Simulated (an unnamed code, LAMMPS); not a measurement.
# Li+ TFSI- in sulfolane and ethylene carbonate and gamma-butyrolactone at 300 K (163 atoms): a short ab initio trajectory, part 2 of 3

Aim: follow Li+ TFSI- in sulfolane and ethylene carbonate and gamma-butyrolactone at 300 K (163 atoms) for a short time with forces from DFT, then look at structure and electrons in the last frame.

unnamed code; Kohn-Sham DFT, PBE+D3(BJ), PAW (set soft_2), plane waves.

The cell: 30 O, 9 S, 42 C, 66 H, 2 N, 12 F and 2 Li. The network of contacts between molecules at the start is that of the classical potential that made the cell. The density was typed from a rule of thumb and may lie off the real one at this temperature. Sampling is at Γ alone, for a cell whose shortest periodic width is 12 Å.

So far. Step 3 (Single point at the start): Neighbours are counted within 1.34 Å (H-C), 1.85 Å (C-C), 1.73 Å (C-O), 1.62 Å (C-F), 2.21 Å (C-S), 1.88 Å (O-S), 2.52 Å (O-Li), 2.02 Å (S-N).

### 4. Dynamics started at 300 K

A Nosé–Hoover thermostat steers the temperature while disturbing the dynamics little. The time step is 0.5 fs, short enough for the stretching of bonds to hydrogen.

input.yaml

```yaml
crystal:
  lattice:
    - [12.38135, 0.0, 0.0]
    - [0.0, 12.38135, 0.0]
    - [0.0, 0.0, 12.38135]
  atoms:
    [... the 163 atom lines of step 3 ...]
kpoints:
  mp_grid: { grid: [1, 1, 1] }
hamiltonian:
  xc: pbe
  dispersion: d3bj
scf:
  occupations: { method: fixed }
output:
  forces: true
md:
  timestep: 0.5
  n_steps: 192
  ensemble: nvt_nose_hoover
  temperature: 300
  initial_velocities: maxwell_boltzmann
  seed: 6115
```

Run with:

```
> dft run input.yaml --threads 4 --pin off --max-ram 8192MiB --backend cpu --events-out ev --progress --plain --runs-dir out
```

Numbers of over 12 decimals in the logs are rounded to 6 here.

What it wrote:

```text
Warning: md: disabling space-group detection — thermal motion breaks the input geometry's symmetry, so no spatial operation reduces the k-mesh or symmetrises the density; time reversal is kept, so that k and −k are solved as one point where they differ and the mesh holds both, and exact exchange and, on two spinor components, a DFT+U term hold to it where the run has them: [...]
[...]
Crystal: 163 atoms, lattice volume = 1898.034 Å³
Basis set: ecut = 420 eV, 37193 PW (Γ), exchange–correlation on 180×180×180 points (8 copies of the dense FFT grid, shifted against one another)
Bands: 447, of which v1, the nominal top of the filled ones, is band 284 counted from 1 (283 counted from 0)
Symmetry: 1 space group operations
k-points: 1
[...]
SCF iter   1: F=—  HF=-47593.794675 eV  |F-HF|=—  |Δ(HF+E_count)|=         —  Δρ=6.82e-3  dr2=9.60e-1  ethr=1.77e-3  ⟨swp⟩=4.0  Hψ=1500  notcnv=0  defer=160
[...]
SCF iter  11: F=-47593.531902 eV  HF=-47593.531902 eV  |F-HF|=1.10e-8  |Δ(HF+E_count)|=   4.92e-8  Δρ=1.03e-6  dr2=2.57e-8  ethr=1.76e-11  ⟨swp⟩=5.0  Hψ=1153  notcnv=0
SCF 1 converged in 11 iterations: F = -47593.531902 eV  dr2 = 2.57e-8
[...]
md step     0: t =     0.00 fs  T =   300.0 K  F+E_penalty+E_count = -47593.53190206 eV  E_kin = 6.282036 eV  conserved = -47587.24986611 eV  (11 SCF iters)
[... from here on, the SCF cycles and remarks between the steps are left out ...]
md step     1: t =     0.50 fs  T =   297.8 K  F+E_penalty+E_count = -47593.48552397 eV  E_kin = 6.236164 eV  conserved = -47587.24936045 eV  (9 SCF iters)
md step     2: t =     1.00 fs  T =   296.3 K  F+E_penalty+E_count = -47593.45463144 eV  E_kin = 6.205559 eV  conserved = -47587.24907543 eV  (9 SCF iters)
md step     3: t =     1.50 fs  T =   295.9 K  F+E_penalty+E_count = -47593.44460194 eV  E_kin = 6.195861 eV  conserved = -47587.24874960 eV  (9 SCF iters)
md step     4: t =     2.00 fs  T =   296.7 K  F+E_penalty+E_count = -47593.46126957 eV  E_kin = 6.213152 eV  conserved = -47587.24813627 eV  (9 SCF iters)
md step     5: t =     2.50 fs  T =   299.3 K  F+E_penalty+E_count = -47593.51395963 eV  E_kin = 6.266543 eV  conserved = -47587.24744959 eV  (5 SCF iters)
md step     6: t =     3.00 fs  T =   304.0 K  F+E_penalty+E_count = -47593.61218077 eV  E_kin = 6.364956 eV  conserved = -47587.24727163 eV  (4 SCF iters)
md step     7: t =     3.50 fs  T =   310.9 K  F+E_penalty+E_count = -47593.75733997 eV  E_kin = 6.509397 eV  conserved = -47587.24799964 eV  (4 SCF iters)
md step     8: t =     4.00 fs  T =   319.4 K  F+E_penalty+E_count = -47593.93713636 eV  E_kin = 6.687728 eV  conserved = -47587.24946278 eV  (4 SCF iters)
md step     9: t =     4.50 fs  T =   328.4 K  F+E_penalty+E_count = -47594.12811123 eV  E_kin = 6.877065 eV  conserved = -47587.25107593 eV  (4 SCF iters)
md step    10: t =     5.00 fs  T =   336.8 K  F+E_penalty+E_count = -47594.30434318 eV  E_kin = 7.052038 eV  conserved = -47587.25227725 eV  (9 SCF iters)
md step    11: t =     5.50 fs  T =   343.5 K  F+E_penalty+E_count = -47594.44610497 eV  E_kin = 7.193197 eV  conserved = -47587.25277729 eV  (4 SCF iters)
md step    12: t =     6.00 fs  T =   348.2 K  F+E_penalty+E_count = -47594.54476261 eV  E_kin = 7.291982 eV  conserved = -47587.25249403 eV  (4 SCF iters)
md step    13: t =     6.50 fs  T =   351.1 K  F+E_penalty+E_count = -47594.60435407 eV  E_kin = 7.352388 eV  conserved = -47587.25146296 eV  (5 SCF iters)
md step    14: t =     7.00 fs  T =   352.9 K  F+E_penalty+E_count = -47594.64079538 eV  E_kin = 7.390072 eV  conserved = -47587.24993877 eV  (4 SCF iters)
md step    15: t =     7.50 fs  T =   354.7 K  F+E_penalty+E_count = -47594.67749528 eV  E_kin = 7.427854 eV  conserved = -47587.24850937 eV  (4 SCF iters)
md step    16: t =     8.00 fs  T =   357.5 K  F+E_penalty+E_count = -47594.73623850 eV  E_kin = 7.486788 eV  conserved = -47587.24790010 eV  (4 SCF iters)
md step    17: t =     8.50 fs  T =   361.8 K  F+E_penalty+E_count = -47594.82632423 eV  E_kin = 7.575774 eV  conserved = -47587.24850416 eV  (4 SCF iters)
md step    18: t =     9.00 fs  T =   367.0 K  F+E_penalty+E_count = -47594.93874605 eV  E_kin = 7.686070 eV  conserved = -47587.25004890 eV  (4 SCF iters)
md step    19: t =     9.50 fs  T =   372.3 K  F+E_penalty+E_count = -47595.05021965 eV  E_kin = 7.795171 eV  conserved = -47587.25174648 eV  (4 SCF iters)
md step    20: t =    10.00 fs  T =   376.2 K  F+E_penalty+E_count = -47595.13484498 eV  E_kin = 7.877942 eV  conserved = -47587.25282192 eV  (9 SCF iters)
md step    21: t =    10.50 fs  T =   378.1 K  F+E_penalty+E_count = -47595.17570434 eV  E_kin = 7.917752 eV  conserved = -47587.25298521 eV  (5 SCF iters)
md step    22: t =    11.00 fs  T =   377.8 K  F+E_penalty+E_count = -47595.16951705 eV  E_kin = 7.911066 eV  conserved = -47587.25249402 eV  (4 SCF iters)
md step    23: t =    11.50 fs  T =   375.6 K  F+E_penalty+E_count = -47595.12328056 eV  E_kin = 7.864425 eV  conserved = -47587.25180968 eV  (4 SCF iters)
[...]
md step   185: t =    92.50 fs  T =   323.5 K  F+E_penalty+E_count = -47595.12140096 eV  E_kin = 6.774190 eV  conserved = -47587.25267197 eV  (4 SCF iters)
md step   186: t =    93.00 fs  T =   326.9 K  F+E_penalty+E_count = -47595.20149583 eV  E_kin = 6.844537 eV  conserved = -47587.25523893 eV  (4 SCF iters)
md step   187: t =    93.50 fs  T =   327.9 K  F+E_penalty+E_count = -47595.23156777 eV  E_kin = 6.866375 eV  conserved = -47587.25631828 eV  (5 SCF iters)
md step   188: t =    94.00 fs  T =   325.8 K  F+E_penalty+E_count = -47595.19347016 eV  E_kin = 6.821974 eV  conserved = -47587.25555237 eV  (4 SCF iters)
md step   189: t =    94.50 fs  T =   321.0 K  F+E_penalty+E_count = -47595.09727627 eV  E_kin = 6.720961 eV  conserved = -47587.25345048 eV  (4 SCF iters)
md step   190: t =    95.00 fs  T =   314.9 K  F+E_penalty+E_count = -47594.97402660 eV  E_kin = 6.593438 eV  conserved = -47587.25099687 eV  (9 SCF iters)
md step   191: t =    95.50 fs  T =   309.3 K  F+E_penalty+E_count = -47594.86109527 eV  E_kin = 6.475930 eV  conserved = -47587.24905203 eV  (4 SCF iters)
md step   192: t =    96.00 fs  T =   305.6 K  F+E_penalty+E_count = -47594.78893030 eV  E_kin = 6.398470 eV  conserved = -47587.24800787 eV  (8 SCF iters)
SCF converged after 8 iterations
Free energy (F): -47594.788930 eV
[...]
Internal energy: -47594.788930 eV  (E = F + TS)
E sigma→0 (E₀):  -47594.788930 eV
Fermi energy:    -0.565956 eV
[...]
--- Forces (eV/Å), atoms counted from 1 ---
  atom   1  O      0.85388505     0.22461713    -0.37080927
  atom   2  S     -0.41382124    -0.68733237    -0.80338639
  atom   3  O      0.39847654    -0.05568458     0.14228569
  atom   4  C     -0.49301961    -1.93891606     1.18048873
  atom   5  C      0.22375826    -2.39938179    -1.83562495
  atom   6  C     -0.76990091     1.70532615    -1.03127448
  atom   7  C     -1.27746456     0.73504048     1.36638631
  atom   8  H      0.84745366     0.57450936    -0.50807398
  atom   9  H      0.91063681     0.40627429     0.83757323
  atom  10  H      0.64332052     1.09052060     0.47287909
  atom  11  H     -0.48246442     0.28889259     1.25537100
  atom  12  H     -0.14452425     0.11181175     0.99387471
  atom  13  H     -0.22215580    -0.39088783    -0.12740722
  atom  14  H      1.34308156     0.38693386    -0.91324411
[...]
atom 162  Li    -1.44791228     0.19069073     0.02716208
  atom 163  Li     0.63476400    -0.17990961    -0.34259486
  max |Σ_I F_I| component: 3.05e-4 eV/Å
--- MD trajectory: 192 steps, t = 0.0 → 96.0 fs ---
  final state: T = 305.6 K   F+E_penalty+E_count = -47594.78893030 eV   E_kin = 6.398470 eV
  conserved energy: peak-to-peak 1.169e-2 eV (7.169e-5 eV/atom) over 96.0 fs
```

Run time: 29 min. Hardware: 4 threads of Intel Xeon Platinum 8259CL at 2.50GHz (Skylake/Cascade Lake), shared host; peak memory 2.6 GiB; 1.9 h of CPU time.

The program notes that it switched symmetry off.

Rows from the run:

| time (fs) | T (K) | potential (meV/atom) | conserved (meV/atom) |
| --- | --- | --- | --- |
| 0.0 | 300 | 0.0 | 0.00 |
| 6.5 | 351 | -6.6 | -0.01 |
| 13.0 | 363 | -8.1 | 0.00 |
| 19.0 | 332 | -4.3 | 0.02 |
| 25.5 | 346 | -6.2 | 0.02 |
| 32.0 | 372 | -9.9 | -0.01 |
| 38.5 | 376 | -10.9 | -0.02 |
| 45.0 | 390 | -13.0 | -0.02 |
| 51.0 | 399 | -14.7 | 0.00 |
| 57.5 | 346 | -8.6 | 0.02 |
| 64.0 | 351 | -10.0 | 0.02 |
| 70.5 | 385 | -15.2 | -0.01 |
| 77.0 | 363 | -13.2 | -0.02 |
| 83.0 | 348 | -12.0 | -0.03 |
| 89.5 | 338 | -11.3 | -0.03 |
| 96.0 | 306 | -7.7 | 0.01 |

Mean square displacement from the first frame to the last: O 0.20 Å², S 0.061 Å², C 0.15 Å², H 0.37 Å², N 0.11 Å², F 0.34 Å², Li 0.14 Å².

Mean square displacement against time lag:

| time lag (fs) | C (Å²) | F (Å²) | H (Å²) | Li (Å²) | N (Å²) | O (Å²) | S (Å²) |
| --- | --- | --- | --- | --- | --- | --- | --- |
| 0.5 | 1.9e-5 | 1.8e-5 | 1.9e-4 | 7.3e-5 | 1.2e-5 | 1.5e-5 | 6.5e-6 |
| 2.0 | 3.1e-4 | 2.9e-4 | 0.00296 | 0.00116 | 1.9e-4 | 2.4e-4 | 1.0e-4 |
| 4.0 | 0.00120 | 0.00114 | 0.0105 | 0.00466 | 7.3e-4 | 9.5e-4 | 4.0e-4 |
| 6.0 | 0.00257 | 0.00254 | 0.0200 | 0.0104 | 0.00161 | 0.00209 | 8.7e-4 |
| 8.0 | 0.00430 | 0.00446 | 0.0296 | 0.0184 | 0.00278 | 0.00364 | 0.00147 |
| 10.0 | 0.00626 | 0.00688 | 0.0390 | 0.0284 | 0.00420 | 0.00554 | 0.00219 |
| 12.0 | 0.00835 | 0.00976 | 0.0487 | 0.0402 | 0.00582 | 0.00776 | 0.00300 |
| 14.0 | 0.0104 | 0.0131 | 0.0578 | 0.0536 | 0.00756 | 0.0102 | 0.00385 |
| 16.0 | 0.0124 | 0.0167 | 0.0646 | 0.0682 | 0.00938 | 0.0130 | 0.00474 |
| 18.0 | 0.0142 | 0.0208 | 0.0682 | 0.0839 | 0.0112 | 0.0159 | 0.00565 |
| 20.0 | 0.0159 | 0.0252 | 0.0696 | 0.100 | 0.0131 | 0.0190 | 0.00657 |
| 22.0 | 0.0175 | 0.0300 | 0.0715 | 0.117 | 0.0149 | 0.0223 | 0.00752 |
| 24.0 | 0.0191 | 0.0351 | 0.0757 | 0.133 | 0.0167 | 0.0258 | 0.00848 |
| 26.0 | 0.0208 | 0.0405 | 0.0818 | 0.150 | 0.0184 | 0.0294 | 0.00948 |
| 28.0 | 0.0226 | 0.0463 | 0.0885 | 0.166 | 0.0202 | 0.0332 | 0.0105 |
| 30.0 | 0.0245 | 0.0525 | 0.0952 | 0.181 | 0.0220 | 0.0372 | 0.0116 |
| 32.0 | 0.0267 | 0.0590 | 0.103 | 0.196 | 0.0238 | 0.0414 | 0.0127 |
| 34.0 | 0.0291 | 0.0658 | 0.112 | 0.211 | 0.0257 | 0.0457 | 0.0138 |
| 36.0 | 0.0317 | 0.0729 | 0.123 | 0.224 | 0.0277 | 0.0501 | 0.0150 |
| 38.0 | 0.0346 | 0.0804 | 0.133 | 0.237 | 0.0297 | 0.0545 | 0.0161 |
| 40.0 | 0.0376 | 0.0881 | 0.142 | 0.249 | 0.0318 | 0.0591 | 0.0173 |
| 42.0 | 0.0408 | 0.0960 | 0.149 | 0.261 | 0.0339 | 0.0637 | 0.0185 |
| 44.0 | 0.0441 | 0.104 | 0.157 | 0.272 | 0.0363 | 0.0685 | 0.0198 |
| 46.0 | 0.0475 | 0.113 | 0.167 | 0.281 | 0.0388 | 0.0732 | 0.0210 |
| 48.0 | 0.0510 | 0.121 | 0.178 | 0.289 | 0.0415 | 0.0780 | 0.0223 |

The drift taken off is the plain mean over atoms, not the centre of mass, so with hydrogen in the cell the heavy atoms' values at short lags are too large.

Over the second half of 96 fs the temperature averages 358 K, falling from about 379 to 328 K (means over the first and last quarter of that half). The conserved energy stays within 0.072 meV/atom, peak to peak. From first frame to last H has the largest mean square displacement, 0.37 Å² at the end; the farthest move is 1.52 Å. The mean temperature of 358 K lies well off the 300 K of the input, so the thermostat hasn't yet brought the run to equilibrium. The count of bonds goes from 167 in the first frame to 168 in the last, by one set of cutoffs: 0 pairs passed out of them and 1 came within. The run spans 0.10 ps, too short for its means to be equilibrium values.

### 5. Distances and neighbours late in the run

The g(r) is a mean over the second half; what follows it is taken at the last frame.

Bonds before and after, by the cutoffs listed below:

| pair | bonds before | bonds after | mean before (Å) | mean after (Å) | spread before (Å) | spread after (Å) |
| --- | --- | --- | --- | --- | --- | --- |
| H-C | 66 | 66 | 1.096 | 1.102 | 0.028 | 0.032 |
| C-C | 26 | 26 | 1.498 | 1.558 | 0.025 | 0.048 |
| C-O | 19 | 19 | 1.342 | 1.372 | 0.083 | 0.107 |
| C-F | 12 | 12 | 1.359 | 1.353 | 0.028 | 0.032 |
| C-S | 14 | 14 | 1.794 | 1.836 | 0.050 | 0.057 |
| O-S | 18 | 18 | 1.457 | 1.454 | 0.018 | 0.024 |
| O-Li | 8 | 9 | 2.039 | 2.048 | 0.181 | 0.194 |
| S-N | 4 | 4 | 1.592 | 1.607 | 0.020 | 0.015 |

Density 1.41 g/cm³, 11.64 Å³ an atom.

Mean of 14 frames. Pair distribution functions g(r), in bins of 0.2 Å:

| r (Å) | total | H-H | H-C | H-O | H-F | H-S | H-Li |
| --- | --- | --- | --- | --- | --- | --- | --- |
| 1.00 | 1.69 | 0.00 | 8.10 | 0.00 | 0.00 | 0.00 | 0.00 |
| 1.20 | 1.63 | 0.00 | 6.80 | 0.00 | 0.00 | 0.00 | 0.00 |
| 1.40 | 1.33 | 0.00 | 0.00 | 0.00 | 0.00 | 0.00 | 0.00 |
| 1.60 | 0.69 | 0.36 | 0.00 | 0.00 | 0.00 | 0.00 | 0.00 |
| 1.80 | 0.75 | 3.18 | 0.01 | 0.00 | 0.00 | 0.00 | 0.00 |
| 2.00 | 0.40 | 0.11 | 0.59 | 0.93 | 0.20 | 0.00 | 0.00 |
| 2.20 | 1.49 | 0.70 | 4.48 | 0.69 | 0.46 | 0.66 | 0.00 |
| 2.40 | 1.12 | 2.13 | 0.47 | 0.83 | 0.78 | 3.71 | 0.00 |
| 2.60 | 0.98 | 1.42 | 0.08 | 1.43 | 0.76 | 0.16 | 0.11 |
| 2.80 | 0.85 | 1.20 | 0.48 | 1.48 | 0.77 | 0.33 | 0.43 |
| 3.00 | 0.98 | 1.39 | 1.23 | 1.23 | 1.04 | 0.85 | 0.23 |
| 3.20 | 0.86 | 0.81 | 1.13 | 1.25 | 0.75 | 1.01 | 0.97 |
| 3.40 | 0.98 | 0.60 | 1.35 | 1.19 | 0.96 | 0.84 | 0.25 |
| 3.60 | 0.87 | 0.55 | 0.84 | 0.90 | 0.73 | 1.70 | 0.84 |
| 3.80 | 0.77 | 0.88 | 0.63 | 0.65 | 0.89 | 0.91 | 0.91 |
| 4.00 | 0.94 | 1.15 | 0.83 | 0.95 | 1.01 | 0.61 | 0.81 |
| 4.20 | 0.99 | 1.17 | 0.82 | 1.16 | 1.09 | 0.70 | 1.65 |
| 4.40 | 0.91 | 0.93 | 0.84 | 1.11 | 0.95 | 0.66 | 0.78 |
| 4.60 | 1.04 | 1.01 | 1.04 | 1.10 | 1.31 | 0.97 | 1.23 |
| 4.80 | 1.03 | 1.00 | 0.96 | 0.97 | 1.27 | 1.08 | 1.75 |
| 5.00 | 1.02 | 0.96 | 0.98 | 0.83 | 1.01 | 1.01 | 1.29 |
| 5.20 | 1.04 | 0.90 | 1.05 | 0.95 | 0.86 | 1.00 | 1.05 |
| 5.40 | 1.04 | 1.01 | 0.99 | 0.98 | 0.91 | 0.96 | 1.03 |
| 5.60 | 1.05 | 1.00 | 1.03 | 1.03 | 1.15 | 1.15 | 0.93 |
| 5.80 | 1.03 | 0.93 | 1.01 | 1.01 | 1.06 | 1.08 | 1.09 |
| 6.00 | 1.05 | 1.01 | 0.97 | 1.09 | 1.08 | 1.43 | 1.44 |

Bonds by pair of elements; cutoffs follow the first minimum of g(r), held within bounds set by covalent radii, and pairs that aren't listed don't count as bonded:

| pair A-B | cutoff (Å) | bonds | mean length (Å) | spread (Å) | shortest (Å) | B about A | A about B |
| --- | --- | --- | --- | --- | --- | --- | --- |
| H-C | 1.34 | 66 | 1.10 | 0.032 | 1.05 | 1 | 1.57 |
| C-C | 1.85 | 26 | 1.56 | 0.048 | 1.46 | 1.24 | 1.24 |
| C-O | 1.73 | 19 | 1.37 | 0.107 | 1.20 | 0.452 | 0.633 |
| C-F | 1.62 | 12 | 1.35 | 0.032 | 1.30 | 0.286 | 1 |
| C-S | 2.21 | 14 | 1.84 | 0.057 | 1.74 | 0.333 | 1.56 |
| O-S | 1.88 | 18 | 1.45 | 0.024 | 1.42 | 0.6 | 2 |
| O-Li | 2.58 | 9 | 2.05 | 0.194 | 1.72 | 0.3 | 4.5 |
| S-N | 2.02 | 4 | 1.61 | 0.015 | 1.59 | 0.444 | 2 |

How many atoms have how many bonded neighbours:

| element | mean | 1 | 2 | 3 | 4 | 5 |
| --- | --- | --- | --- | --- | --- | --- |
| C | 3.88 | 0 | 0 | 5 | 37 | 0 |
| F | 1 | 12 | 0 | 0 | 0 | 0 |
| H | 1 | 66 | 0 | 0 | 0 | 0 |
| Li | 4.5 | 0 | 0 | 0 | 1 | 1 |
| N | 2 | 0 | 2 | 0 | 0 | 0 |
| O | 1.53 | 14 | 16 | 0 | 0 | 0 |
| S | 4 | 0 | 0 | 0 | 9 | 0 |

Bond angles (no mean is given where the spread exceeds 20°):

| angle | count | mean (°) | spread (°) |
| --- | --- | --- | --- |
| C-C-H | 98 | 112 | 4.9 |
| H-C-H | 33 | 109 | 4.3 |
| C-S-O | 28 | 107 | 4.5 |
| H-C-S | 20 | 107 | 4.5 |
| C-C-C | 16 | 106 | 2.7 |

Bond length by coordination (bonds to H left out):

| element | coordination | atoms | mean bond length (Å) |
| --- | --- | --- | --- |
| C | 3 | 5 | 1.35 |
| C | 4 | 37 | 1.57 |
| Li | 4 | 1 | 1.97 |
| Li | 5 | 1 | 2.11 |
| O | 1 | 14 | 1.38 |
| O | 2 | 16 | 1.60 |

Rings of the network by King's shortest-path rule, up to 12 atoms, one path for each pair of neighbours; H, halogens, alkali and alkaline-earth atoms are left out, and the last column divides by all other atoms, bonded or not:

| ring size (atoms) | rings | per network atom |
| --- | --- | --- |
| 5 | 10 | 0.12 |

With the cutoffs above, 88 % of C atoms have 4, all F atoms have 1, all H atoms have 1 and 50 % of Li atoms have 4 and as many 5 bonded neighbours. The C-C-H angle averages 112° with a spread of 5°. All rings counted have 5 atoms.

[end of part 2 of 3]

[Logs are printed without paths, hosts, clocks, repeated set-up lines and the standing remarks that a program may print on its own settings, such as how far it seeks lower states.]

[Hosts, paths, dates, database ids (printed as entryN), source tags and the programs' standing remarks are cut or masked in the printed files.]
